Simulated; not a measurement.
# The I–V curve of a TaC/GaN/TaC junction, part 3 of 4

What current flows through TaC/GaN/TaC, and is the curve linear and symmetric? Both electrodes are TaC rock salt(001); the barrier is GaN zinc blende(001) (Ga and Ga faces). In the first transport cell, after relaxation, the nearest pair of electrode and barrier is C–Ga at 2.90 Å, at a slant, at the lower face and C–Ga at 3.20 Å, at a slant, at the upper one. All share a net of side 3.193 Å, which strains the lower electrode by +0.8 % and the barrier by -0.8 %, against typed lattice constants near PBE's. The first steps treat the bulk electrodes alone.

PBE DFT, plane waves, PAW files (the session's first sound run).

So far. Step 3 (Relaxing the interfaces): The largest force component on a free atom ends at 0.020 eV/Å. At one or more of this run's solves the program warned of density in the dipole ramp over its bound, where dipole, forces and levels can be off.

### Step 4. Current under bias

This step: PBE DFT, plane waves, PAW files; current against voltage, self-consistent between two reservoirs.

System of this step: TaC/GaN/TaC. The cell holds 53 atoms: 24 C, 24 Ta, 3 Ga and 2 N. Cell: a = 3.193 Å, b = 3.193 Å, c = 73.005 Å, α = 90.0°, β = 90.0°, γ = 90.0°. Regions: left electrode, 24 atoms (12 C and 12 Ta); barrier, 5 atoms (3 Ga and 2 N); right electrode, 24 atoms (12 C and 12 Ta). Vacuum lies along c.

Under bias the potential drop changes the barrier, so density and potential are solved anew at each voltage between two reservoirs. The leads must hold the reservoirs as well as the screening charge.

input.yaml

```yaml
crystal:
  lattice:
    - [3.193, 0.0, 0.0]
    - [0.0, 3.193, 0.0]
    - [0.0, 0.0, 73.0051139784]
  atoms:
    - { symbol: C, position: [0.5, 0.5, 0.0958836939] }
    - { symbol: Ta, position: [0.0, 0.0, 0.0958836939] }
    - { symbol: C, position: [0.0, 0.0, 0.1264869087] }
    - { symbol: Ta, position: [0.5, 0.5, 0.1264869087] }
    - { symbol: C, position: [0.5, 0.5, 0.1570901236] }
    - { symbol: Ta, position: [0.0, 0.0, 0.1570901236] }
    - { symbol: C, position: [0.0, 0.0, 0.1876933385] }
    - { symbol: Ta, position: [0.5, 0.5, 0.1876933385] }
    - { symbol: C, position: [0.5, 0.5, 0.2182965533] }
    - { symbol: Ta, position: [0.0, 0.0, 0.2182965533] }
    - { symbol: C, position: [0.0, 0.0, 0.2488997682] }
    - { symbol: Ta, position: [0.5, 0.5, 0.2488997682] }
    - { symbol: C, position: [0.5, 0.5, 0.279502983] }
    - { symbol: Ta, position: [0.0, 0.0, 0.279502983] }
    - { symbol: C, position: [0.0, 0.0, 0.3101061979] }
    - { symbol: Ta, position: [0.5, 0.5, 0.3101061979] }
    - { symbol: C, position: [0.5, 0.5, 0.3407094128] }
    - { symbol: Ta, position: [0.0, 0.0, 0.3407094128] }
    - { symbol: C, position: [0.0, 0.0, 0.3713126276] }
    - { symbol: Ta, position: [0.5, 0.5, 0.3713126276] }
    - { symbol: C, position: [0.5, 0.5, 0.4019158425] }
    - { symbol: Ta, position: [0.0, 0.0, 0.4019158425] }
    - { symbol: C, position: [0.0, 0.0, 0.432512575] }
    - { symbol: Ta, position: [0.5, 0.5, 0.4319435726] }
    - { symbol: Ga, position: [0.5, 0.0, 0.4656303182] }
    - { symbol: "N", position: [0.0, 0.0, 0.4816756164] }
    - { symbol: Ga, position: [0.0, 0.5, 0.4971896747] }
    - { symbol: "N", position: [0.5, 0.5, 0.513086754] }
    - { symbol: Ga, position: [0.5, 0.0, 0.5298964878] }
    - { symbol: C, position: [0.0, 0.0, 0.5679624335] }
    - { symbol: Ta, position: [0.5, 0.5, 0.5682718537] }
    - { symbol: C, position: [0.5, 0.5, 0.5980841575] }
    - { symbol: Ta, position: [0.0, 0.0, 0.5980841575] }
    - { symbol: C, position: [0.0, 0.0, 0.6286873724] }
    - { symbol: Ta, position: [0.5, 0.5, 0.6286873724] }
    - { symbol: C, position: [0.5, 0.5, 0.6592905872] }
    - { symbol: Ta, position: [0.0, 0.0, 0.6592905872] }
    - { symbol: C, position: [0.0, 0.0, 0.6898938021] }
    - { symbol: Ta, position: [0.5, 0.5, 0.6898938021] }
    - { symbol: C, position: [0.5, 0.5, 0.720497017] }
    - { symbol: Ta, position: [0.0, 0.0, 0.720497017] }
    - { symbol: C, position: [0.0, 0.0, 0.7511002318] }
    - { symbol: Ta, position: [0.5, 0.5, 0.7511002318] }
    - { symbol: C, position: [0.5, 0.5, 0.7817034467] }
    - { symbol: Ta, position: [0.0, 0.0, 0.7817034467] }
    - { symbol: C, position: [0.0, 0.0, 0.8123066615] }
    - { symbol: Ta, position: [0.5, 0.5, 0.8123066615] }
    - { symbol: C, position: [0.5, 0.5, 0.8429098764] }
    - { symbol: Ta, position: [0.0, 0.0, 0.8429098764] }
    - { symbol: C, position: [0.0, 0.0, 0.8735130913] }
    - { symbol: Ta, position: [0.5, 0.5, 0.8735130913] }
    - { symbol: C, position: [0.5, 0.5, 0.9041163061] }
    - { symbol: Ta, position: [0.0, 0.0, 0.9041163061] }
kpoints:
  mp_grid: { grid: [8, 8, 1] }
scf:
  occupations: { method: fermi_dirac, width: 0.1 }
  max_iter: 150
hamiltonian:
  xc: pbe
output:
  current_voltage:
    bias: [0.3, 1.0, -0.3, -1.0]
    kmesh: [16, 16]
    leads: [[10, 12], [41, 43]]
    electrode_ends: [22, 29]
  write_potential: true
  write_density: true
  volumetric_format: npy
  elf: true
```

On the command line:

```bash
$ dft run input.yaml --threads 4 --pin off --max-ram 16384MiB --backend cpu --events-out ev --progress --plain --runs-dir out
```

Numbers of over 12 decimals in the logs are rounded to 6 here.

The program printed:

```text
[...]
Crystal: 53 atoms, lattice volume = 744.305 Å³
Basis set: ecut = 420 eV, 14579 PW (Γ)
Bands: 282, of which v1, the nominal top of the filled ones, is band 229 counted from 1 (228 counted from 0)
Symmetry: 4 space group operations
[...]
k-points: 25 of 64
[...]
SCF iter   1: F=—  HF=-256538.805126 eV  |F-HF|=—  |Δ(HF+E_count)|=         —  Δρ=5.28e-3  dr2=8.55e1  ethr=1.77e-3  ⟨swp⟩=7.2  Hψ=31275  notcnv=0  defer=66
[...]
SCF iter   9: F=-256538.626632 eV  HF=-256538.626632 eV  |F-HF|=4.54e-8  |Δ(HF+E_count)|=   5.73e-9  Δρ=1.17e-6  dr2=5.56e-8  ethr=2.19e-11  ⟨swp⟩=13.8  Hψ=25267  notcnv=0
SCF 1 converged in 9 iterations: F = -256538.626632 eV  dr2 = 5.56e-8
[...]
bias +0 V, iteration  1: dr2 6.70e-2 eV, mean Fermi level 14.5466 eV
bias +0 V, iteration  2: dr2 4.14e-3 eV, mean Fermi level 14.5493 eV
bias +0 V, iteration  3: dr2 4.18e-4 eV, mean Fermi level 14.5499 eV
bias +0 V, iteration  4: dr2 2.52e-5 eV, mean Fermi level 14.5503 eV
bias +0 V, iteration  5: dr2 1.35e-6 eV, mean Fermi level 14.5505 eV
bias +0 V, iteration  6: dr2 3.46e-7 eV, mean Fermi level 14.5506 eV
bias +0 V, iteration  7: dr2 9.45e-8 eV, mean Fermi level 14.5507 eV
bias +0.3 V, iteration  1: dr2 1.06e2 eV, mean Fermi level 14.5354 eV
bias +0.3 V, iteration  2: dr2 9.48e0 eV, mean Fermi level 14.5523 eV
bias +0.3 V, iteration  3: dr2 3.27e-1 eV, mean Fermi level 14.5521 eV
bias +0.3 V, iteration  4: dr2 1.53e-3 eV, mean Fermi level 14.5522 eV
bias +0.3 V, iteration  5: dr2 9.25e-5 eV, mean Fermi level 14.5523 eV
bias +0.3 V, iteration  6: dr2 7.62e-6 eV, mean Fermi level 14.5523 eV
bias +0.3 V, iteration  7: dr2 1.04e-6 eV, mean Fermi level 14.5523 eV
bias +0.3 V, iteration  8: dr2 2.12e-7 eV, mean Fermi level 14.5523 eV
bias +0.3 V, iteration  9: dr2 3.12e-8 eV, mean Fermi level 14.5523 eV
bias +1 V, iteration  1: dr2 2.02e2 eV, mean Fermi level 14.5290 eV
bias +1 V, iteration  2: dr2 1.80e1 eV, mean Fermi level 14.5592 eV
bias +1 V, iteration  3: dr2 1.09e0 eV, mean Fermi level 14.5703 eV
bias +1 V, iteration  4: dr2 3.26e-2 eV, mean Fermi level 14.5670 eV
bias +1 V, iteration  5: dr2 2.15e-3 eV, mean Fermi level 14.5679 eV
bias +1 V, iteration  6: dr2 1.03e-4 eV, mean Fermi level 14.5671 eV
bias +1 V, iteration  7: dr2 6.63e-6 eV, mean Fermi level 14.5669 eV
bias +1 V, iteration  8: dr2 2.24e-6 eV, mean Fermi level 14.5669 eV
bias +1 V, iteration  9: dr2 6.48e-7 eV, mean Fermi level 14.5668 eV
bias +1 V, iteration 10: dr2 1.39e-7 eV, mean Fermi level 14.5668 eV
bias +1 V, iteration 11: dr2 4.79e-8 eV, mean Fermi level 14.5668 eV
bias -0.3 V, iteration  1: dr2 6.69e-2 eV, mean Fermi level 14.5478 eV
bias -0.3 V, iteration  2: dr2 6.12e-3 eV, mean Fermi level 14.5485 eV
bias -0.3 V, iteration  3: dr2 5.30e-4 eV, mean Fermi level 14.5487 eV
bias -0.3 V, iteration  4: dr2 2.47e-5 eV, mean Fermi level 14.5489 eV
bias -0.3 V, iteration  5: dr2 2.40e-6 eV, mean Fermi level 14.5489 eV
bias -0.3 V, iteration  6: dr2 1.78e-7 eV, mean Fermi level 14.5489 eV
bias -0.3 V, iteration  7: dr2 3.53e-8 eV, mean Fermi level 14.5489 eV
bias -1 V, iteration  1: dr2 2.03e2 eV, mean Fermi level 14.5123 eV
bias -1 V, iteration  2: dr2 1.30e1 eV, mean Fermi level 14.5449 eV
bias -1 V, iteration  3: dr2 6.57e-1 eV, mean Fermi level 14.5526 eV
bias -1 V, iteration  4: dr2 3.51e-2 eV, mean Fermi level 14.5517 eV
bias -1 V, iteration  5: dr2 1.97e-3 eV, mean Fermi level 14.5524 eV
bias -1 V, iteration  6: dr2 1.55e-4 eV, mean Fermi level 14.5518 eV
bias -1 V, iteration  7: dr2 2.28e-5 eV, mean Fermi level 14.5517 eV
bias -1 V, iteration  8: dr2 3.69e-6 eV, mean Fermi level 14.5516 eV
bias -1 V, iteration  9: dr2 2.21e-7 eV, mean Fermi level 14.5516 eV
bias -1 V, iteration 10: dr2 6.21e-8 eV, mean Fermi level 14.5516 eV
transmission: 408 of 4050 steps passed
transmission: 810 of 4050 steps passed
[...]
transmission: 4050 of 4050 steps passed
WARN: The output density's exchange-correlation potential varies sharply where the density is thin. Do not read a vacuum level from v_tot or v_xc, or from such a field of the output density. On a cell that repeats whose density bears no net charge and no dipole along the vacuum's axis use v_es (v_loc + v_h of the components); under efield.dipole_correction with no amplitude use v_es + v_field, which holds any externa [...]
SCF converged after 9 iterations
Free energy (F): -256538.626632 eV
[...]
Internal energy: -256538.039381 eV  (E = F + TS)
E sigma→0 (E₀):  -256538.333007 eV
Entropy (-TS):   -0.587250 eV (-11.080 meV/atom)
Fermi energy:    14.553741 eV
[...]
--- Band table (eV; the first three rows and the last of 25) ---
  k-point 0: bands = [... 225 lower, 12.9174, 13.0493, 13.0512, 13.0555, 13.0613, 13.1056, 13.1244, 13.1576, ... 49 higher]
  k-point 1: bands = [... 225 lower, 13.0574, 13.0816, 13.2219, 13.2555, 13.3770, 13.4453, 13.4974, 13.5749, ... 49 higher]
  k-point 2: bands = [... 225 lower, 14.1115, 14.1146, 14.2409, 14.2439, 14.2991, 14.2998, 14.4109, 14.4122, ... 49 higher]
  k-point 24: bands = [... 225 lower, 13.4570, 13.4613, 13.9666, 13.9800, 13.9963, 14.0875, 14.0891, 14.6384, ... 49 higher]
--- Current–voltage curve ---
  leads      : [10, 12] from 7.00 to 29.34 and [41, 43] from 43.66 to 66.01 Å, reservoirs outside 21.22 and 51.79
  electrodes : end at 31.58 and 41.46 Å
  density    : 442 bands, filled at a thermal energy of 1.000e-1 eV; current at 300 K
  bias (V)   current (A)   every other point   every other energy   edges, levels   drop (V)   electrons moved   misfit (meV)   iterations
        +0      0.0000e0            0.0000e0             0.0000e0        0.0000e0     +0.000            0.00e0           14.4   7
      +0.3     1.7275e-6           1.7616e-6            1.7240e-6      4.9983e-10     +0.285           3.33e-4           13.3   9
        +1     4.9440e-6           4.9267e-6            4.9426e-6       3.2485e-9     +0.951          -3.56e-4           10.8   11
      -0.3    -1.5658e-6          -1.5911e-6           -1.5663e-6      7.5766e-10     -0.285          -2.46e-5           13.4   7
        -1    -2.9505e-6          -3.2298e-6           -2.9535e-6      3.4509e-10     -0.949          -2.99e-5           12.1   10
  At 0 V the conductance is 5.9792e-6 S, 5.8647e13 S/m².
  At 1, -0.3, -1 V, more electrons lie in bound states, which couple to no lead and are filled by their side, than have moved since 0 V: before a thin film that holds them the field can be low. See output.current_voltage.electrode_ends.
```

The job ended after 2 h (4 threads of Arm Neoverse V1, shared host; peak memory 12 GiB).

In the SCF lines HF is the Harris–Foulkes energy and dr2 the Hartree energy of the density residual, in eV; the loop may stop once dr2 is under the threshold and the program's other checks hold. Hψ counts applications of the Hamiltonian.

This step gave:

* free energy: -256538.6266 eV
* Fermi energy: 14.55 eV
* conductance at zero bias: 5.86e13 S/m²

Checks by voltage:

| bias (V) | current density (ampere/m²) | current on every other mesh point (ampere) | drop across the junction (V) | electrons moved | electrons in bound states | misfit, lower lead (eV) | misfit, upper lead (eV) | iterations |
| --- | --- | --- | --- | --- | --- | --- | --- | --- |
| -1 | -2.89e13 | -3.23e-6 | -0.9494 | -2.99e-5 | 4.75e-4 | 0.01181 | 0.01212 | 10 |
| -0.3 | -1.54e13 | -1.59e-6 | -0.2847 | -2.46e-5 | 1.27e-4 | 0.01294 | 0.01344 | 7 |
| 0 | 0 | 0 | 0 | 0 | 0 | 0.0139 | 0.01438 | 7 |
| 0.3 | 1.69e13 | 1.76e-6 | 0.2848 | 3.33e-4 | 1.76e-4 | 0.01297 | 0.01329 | 9 |
| 1 | 4.85e13 | 4.93e-6 | 0.9513 | -3.56e-4 | 4.54e-4 | 0.007592 | 0.01077 | 11 |

Cell area 10.195 Å^2. Current through one cell against bias:

| bias (V) | current through one cell (μA) |
| --- | --- |
| -1.000 | -2.95 |
| -0.300 | -1.57 |
| 0.000 | 0 |
| 0.300 | 1.73 |
| 1.000 | 4.94 |

Bias 0 V. Transmission and channels, zone mean against energy, zero at the mean Fermi level:

| energy (eV) | transmission | channels, left | channels, right |
| --- | --- | --- | --- |
| -0.259 | 0.0659 | 1.17 | 1.17 |
| -0.233 | 0.0629 | 1.20 | 1.20 |
| -0.207 | 0.0675 | 1.22 | 1.22 |
| -0.181 | 0.0689 | 1.19 | 1.19 |
| -0.155 | 0.0674 | 1.16 | 1.12 |
| -0.129 | 0.0684 | 1.19 | 1.19 |
| -0.103 | 0.0721 | 1.19 | 1.19 |
| -0.078 | 0.0779 | 1.19 | 1.19 |
| -0.052 | 0.0802 | 1.19 | 1.19 |
| -0.026 | 0.0810 | 1.19 | 1.19 |
| 0.000 | 0.0799 | 1.19 | 1.19 |
| 0.026 | 0.0765 | 1.19 | 1.19 |
| 0.052 | 0.0701 | 1.20 | 1.20 |
| 0.078 | 0.0687 | 1.20 | 1.20 |
| 0.103 | 0.0688 | 1.20 | 1.20 |
| 0.129 | 0.0688 | 1.20 | 1.20 |
| 0.155 | 0.0701 | 1.30 | 1.30 |
| 0.181 | 0.0727 | 1.36 | 1.37 |
| 0.207 | 0.0774 | 1.48 | 1.48 |
| 0.233 | 0.0792 | 1.55 | 1.55 |
| 0.259 | 0.0764 | 1.47 | 1.47 |

Bias 1 V. The transmission and channels, zone mean by energy, zero at the mean Fermi level:

| energy (eV) | transmission | channels, left | channels, right |
| --- | --- | --- | --- |
| -0.776 | 0.0261 | 0.828 | 1.19 |
| -0.724 | 0.0328 | 0.840 | 1.17 |
| -0.698 | 0.0387 | 0.855 | 1.20 |
| -0.646 | 0.0447 | 0.824 | 1.19 |
| -0.620 | 0.0505 | 0.793 | 1.19 |
| -0.569 | 0.0507 | 0.793 | 1.19 |
| -0.517 | 0.0617 | 0.840 | 1.19 |
| -0.491 | 0.0657 | 0.871 | 1.19 |
| -0.439 | 0.0752 | 0.996 | 1.20 |
| -0.388 | 0.0909 | 1.12 | 1.20 |
| -0.362 | 0.104 | 1.09 | 1.20 |
| -0.310 | 0.0932 | 0.996 | 1.31 |
| -0.284 | 0.0921 | 1.03 | 1.36 |
| -0.233 | 0.0876 | 0.996 | 1.52 |
| -0.181 | 0.0875 | 0.996 | 1.41 |
| -0.155 | 0.0868 | 1.03 | 1.39 |
| -0.103 | 0.0845 | 0.996 | 1.42 |
| -0.052 | 0.0851 | 1.00 | 1.31 |
| -0.026 | 0.0774 | 0.988 | 1.31 |
| 0.000 | 0.0663 | 0.984 | 1.38 |
| 0.026 | 0.0605 | 0.984 | 1.39 |
| 0.052 | 0.0586 | 1.08 | 1.36 |
| 0.103 | 0.0470 | 1.22 | 1.39 |
| 0.155 | 0.0401 | 1.22 | 1.39 |
| 0.181 | 0.0369 | 1.22 | 1.52 |
| 0.233 | 0.0348 | 1.17 | 1.54 |
| 0.284 | 0.0368 | 1.19 | 1.71 |
| 0.310 | 0.0380 | 1.19 | 1.70 |
| 0.362 | 0.0401 | 1.19 | 1.76 |
| 0.388 | 0.0403 | 1.19 | 1.71 |
| 0.439 | 0.0404 | 1.19 | 1.68 |
| 0.491 | 0.0386 | 1.19 | 1.68 |
| 0.517 | 0.0351 | 1.19 | 1.62 |
| 0.569 | 0.0426 | 1.20 | 1.71 |
| 0.620 | 0.0408 | 1.23 | 1.65 |
| 0.646 | 0.0401 | 1.38 | 1.60 |
| 0.698 | 0.0450 | 1.48 | 1.73 |
| 0.724 | 0.0431 | 1.47 | 1.73 |
| 0.776 | 0.0397 | 1.41 | 1.79 |

Bias -1 V. Transmission and channels, zone mean against energy, zero at the mean Fermi level:

| energy (eV) | transmission | channels, left | channels, right |
| --- | --- | --- | --- |
| -0.776 | 0.0254 | 1.19 | 0.828 |
| -0.698 | 0.0233 | 1.20 | 0.855 |
| -0.620 | 0.0336 | 1.19 | 0.793 |
| -0.543 | 0.0406 | 1.19 | 0.793 |
| -0.491 | 0.0444 | 1.19 | 0.871 |
| -0.414 | 0.0387 | 1.20 | 1.06 |
| -0.336 | 0.0273 | 1.17 | 1.06 |
| -0.259 | 0.0262 | 1.48 | 0.980 |
| -0.181 | 0.0260 | 1.41 | 0.996 |
| -0.103 | 0.0298 | 1.44 | 0.996 |
| -0.026 | 0.0302 | 1.31 | 0.988 |
| 0.000 | 0.0392 | 1.38 | 0.984 |
| 0.026 | 0.0417 | 1.39 | 0.984 |
| 0.103 | 0.0388 | 1.39 | 1.22 |
| 0.181 | 0.0385 | 1.46 | 1.22 |
| 0.259 | 0.0367 | 1.52 | 1.20 |
| 0.336 | 0.0517 | 1.82 | 1.19 |
| 0.414 | 0.0537 | 1.68 | 1.19 |
| 0.491 | 0.0610 | 1.68 | 1.19 |
| 0.517 | 0.0635 | 1.62 | 1.20 |
| 0.543 | 0.0619 | 1.66 | 1.20 |
| 0.620 | 0.0473 | 1.65 | 1.20 |
| 0.672 | 0.0616 | 1.62 | 1.42 |
| 0.698 | 0.0576 | 1.73 | 1.48 |
| 0.724 | 0.0705 | 1.73 | 1.52 |
| 0.776 | 0.0509 | 1.79 | 1.41 |

Table of Hartree potential energy less that at 0 V, planar mean by z:

| z (Å) | 0.3 V (eV) | 1 V (eV) | -0.3 V (eV) | -1 V (eV) |
| --- | --- | --- | --- | --- |
| 0.0 | 5.1e-4 | 0.0123 | -0.00292 | -0.00286 |
| 2.5 | 0.0751 | 0.262 | -0.0776 | -0.253 |
| 5.0 | 0.143 | 0.487 | -0.144 | -0.472 |
| 7.5 | 0.152 | 0.518 | -0.152 | -0.499 |
| 10.0 | 0.152 | 0.517 | -0.152 | -0.499 |
| 12.5 | 0.151 | 0.514 | -0.151 | -0.497 |
| 15.0 | 0.149 | 0.510 | -0.149 | -0.493 |
| 17.5 | 0.147 | 0.504 | -0.145 | -0.478 |
| 20.0 | 0.146 | 0.497 | -0.142 | -0.469 |
| 22.5 | 0.145 | 0.493 | -0.145 | -0.476 |
| 25.0 | 0.143 | 0.483 | -0.144 | -0.475 |
| 27.5 | 0.143 | 0.479 | -0.144 | -0.476 |
| 30.0 | 0.138 | 0.457 | -0.139 | -0.467 |
| 32.5 | 0.119 | 0.348 | -0.123 | -0.429 |
| 35.0 | 0.0480 | 0.0921 | -0.0550 | -0.219 |
| 37.5 | -0.0622 | -0.264 | 0.0686 | 0.219 |
| 40.0 | -0.119 | -0.431 | 0.123 | 0.367 |
| 42.5 | -0.136 | -0.462 | 0.135 | 0.430 |
| 45.0 | -0.139 | -0.460 | 0.138 | 0.450 |
| 47.5 | -0.140 | -0.462 | 0.140 | 0.463 |
| 50.0 | -0.141 | -0.463 | 0.141 | 0.475 |
| 52.5 | -0.139 | -0.455 | 0.143 | 0.482 |
| 55.0 | -0.141 | -0.461 | 0.144 | 0.488 |
| 57.5 | -0.145 | -0.476 | 0.146 | 0.496 |
| 60.0 | -0.147 | -0.481 | 0.147 | 0.499 |
| 62.5 | -0.148 | -0.483 | 0.148 | 0.501 |
| 65.0 | -0.148 | -0.483 | 0.148 | 0.502 |
| 67.5 | -0.148 | -0.481 | 0.147 | 0.497 |
| 70.0 | -0.0889 | -0.287 | 0.0866 | 0.297 |
| 72.5 | -0.0146 | -0.0382 | 0.0122 | 0.0476 |

Electrostatic potential energy in the ca plane at fractional y = 0.000, with atoms of Ta and C and Ga and N within 0.2 Å of it. With pseudopotentials it is smooth inside the atoms' cores, unlike the true potential.

Ten even steps from '0' (-56 eV) to '9' (18 eV), each cell a mean:
```
01478512786300368721599999962269999999999999
45789878998644689987999987887899999998788999
78899999999888899999999866678999999986667999
99999999999999999999999766668999999976666899
89999999999988999999999766668999999976666899
66899999998766789999999876789999999987668999
12589745887422479854799999985589999999889999
00378401686200268600499999950059999999999999
```
Columns run along c (16.0 Å, from fractional 0.34 to 0.56 of the cell; values clipped at the 3rd and 97th percentile), rows up along a (3.2 Å). Atoms in or near the plane, at fractional coordinates: Ta at (0.34, 0.00), C at (0.37, 0.00), Ta at (0.40, 0.00), C at (0.43, 0.00), Ga at (0.47, 0.50), N at (0.48, 0.00), Ga at (0.53, 0.50).

ELF in the ca plane at fractional y = 0.000, with atoms of Ta and C and Ga and N within 0.2 Å of it. It is the smooth field of the valence electrons, not physical close to the nuclei.

Ten even steps from '0' (0.02) to '9' (0.80), each cell a mean:
```
88411279769830001223311696487376585496488367
97322237998510001223332489996237852389997237
64332112453100012211344357764211211256764211
33431101210000012010255333322222222223332222
44431001221000012100355345543211211234443212
85332224786300012222343379985214421368886213
98311259999720001223322599897368883489897358
68400279428841000123211684167484176494168376
```
Columns run along c (16.0 Å, from fractional 0.44 to 0.66 of the cell), rows up along a (3.2 Å). Atoms in or near the plane, at fractional coordinates: Ga at (0.47, 0.50), N at (0.48, 0.00), Ga at (0.53, 0.50), C at (0.57, 0.00), Ta at (0.60, 0.00), C at (0.63, 0.00).

Valence density in the ca plane at fractional y = 0.000, with atoms of Ta and C and Ga and N within 0.2 Å of it. It is the smooth field of the valence electrons, not physical close to the nuclei.

Ten steps, logarithmic in the rise over the least value, from '0' (0 e/Å³) to '9' (36 e/Å³), each cell a mean:
```
31000013443100000000000123332245553123332135
21001112321000000111000012221124431112221123
10013552110000001354210001110001110011110001
00015994100000002698310000000000000000000000
00014873100000001587310001100000100001100000
11001222211000000232100011111112221011111012
21000112442100000000000013321135542123321134
31000013454200000000000123332245553223332245
```
Columns run along c (16.0 Å, from fractional 0.44 to 0.66 of the cell), rows up along a (3.2 Å). Atoms in or near the plane, at fractional coordinates: Ga at (0.47, 0.50), N at (0.48, 0.00), Ga at (0.53, 0.50), C at (0.57, 0.00), Ta at (0.60, 0.00), C at (0.63, 0.00).

All 5 points reached self-consistency. On every other mesh point the currents change by up to 9 %. The leads' potential repeats within 14 meV.

(Continued in part 4 of 4.)

[Logs are printed without paths, hosts, clocks, repeated set-up lines and the standing remarks that a program may print on its own settings, such as how far it seeks lower states.]

[Hosts, paths, dates, database ids (printed as entryN), source tags and the programs' standing remarks are cut or masked in the printed files.]
